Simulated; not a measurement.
# Calculated records

## AlPtW in the AlB2 type: Migdal–Eliashberg transition temperature

It takes space group P-6m2 (No. 187, hexagonal). Conventional cell: a = 4.381 Å, b = 4.381 Å, c = 2.762 Å, α = 90.00°, β = 90.00°, γ = 120.00°. Nearest to W lie 2 W at 2.76 Å and 6 Pt at 2.88 Å and 6 Al at 2.88 Å. Nearest to Al lie 3 Pt at 2.53 Å and 2 Al at 2.76 Å and 6 W at 2.88 Å. Nearest to Pt lie 3 Al at 2.53 Å and 2 Pt at 2.76 Å and 6 W at 2.88 Å. Farther neighbours are not listed.

```xyz
3
Lattice="4.3805 0.0000 0.0000 -2.1903 3.7937 0.0000 0.0000 0.0000 2.7618" Properties=species:S:1:pos:R:3 pbc="T T T"
W     0.0000    0.0000    0.0000
Al    0.0000    2.5291    1.3809
Pt    2.1903    1.2645    1.3809
```

| Property | Result |
| --- | --- |
| method | DFT PBE, scalar-relativistic, plane waves, PAW; PAW set soft_1 |
| program | unnamed code |
| settings of one run | cutoff 420 eV, 9×9×9 k-mesh, Methfessel-Paxton occupations, smearing width 0.2 eV, 12×12×16 scattering mesh, 3×3×3 q-mesh, PAW set soft 1 |
| cost | 9 runs, 26 min in all on 4 threads of AMD EPYC 9R14 (Zen 4), shared host (the runs of this entry) |
| notes | The structure was built from a prototype and need not be the compound’s stable phase. The resistivity is not converged: the component that moves most changes by 61 % between the two finest meshes at 300 K. No spin–orbit coupling, which matters for Pt and W. The structure is a hand-built model. By the run’s own test λ is not converged in the fine mesh: it moves by 7 % between the two finest, and by up to 22 % in the other runs. The run’s transport test calls it not converged in the mesh; ρ(300 K) moves by 61 % in the component that moves most. The compound is a prototype filled by a generator; whether it can be made, and whether it orders so, was not tested. μ* is a typed number, phonons are harmonic, and spin fluctuations are left out; at μ* = 0.13 McMillan’s formula turns 1 % in λ into about 3.7 % in Tc. |
| meshes | q 3×3×3, k 9×9×9, scattering 12×12×16 |
| coupling constant λ | 0.601 |
| log mean phonon energy ħω_log | 12.2 meV |
| Allen–Dynes Tc at μ* = 0.1 | 3.36 K |
| Allen–Dynes Tc at μ* = 0.13 | 2.36 K |
| anisotropic Eliashberg Tc at μ* = 0.1 | 3.4 K |
| anisotropic Eliashberg Tc at μ* = 0.13 | 2.44 K |

In the last run (PBE, q 3×3×3, k 9×9×9, scattering 12×12×16), with λ = 0.60 and ħω_log = 12.2 meV, Tc at μ* = 0.13 is 2.3 K by McMillan's formula, 2.4 K by Allen and Dynes's and 2.4 K by the anisotropic Eliashberg equations. Raising μ* from 0.10 to 0.16 lowers the Allen–Dynes value from 3.4 to 1.5 K.

[Logs are printed without paths, hosts, clocks, repeated set-up lines and the standing remarks that a program may print on its own settings, such as how far it seeks lower states.]

[Hosts, paths, dates, database ids (printed as entryN), source tags and the programs' standing remarks are cut or masked in the printed files.]
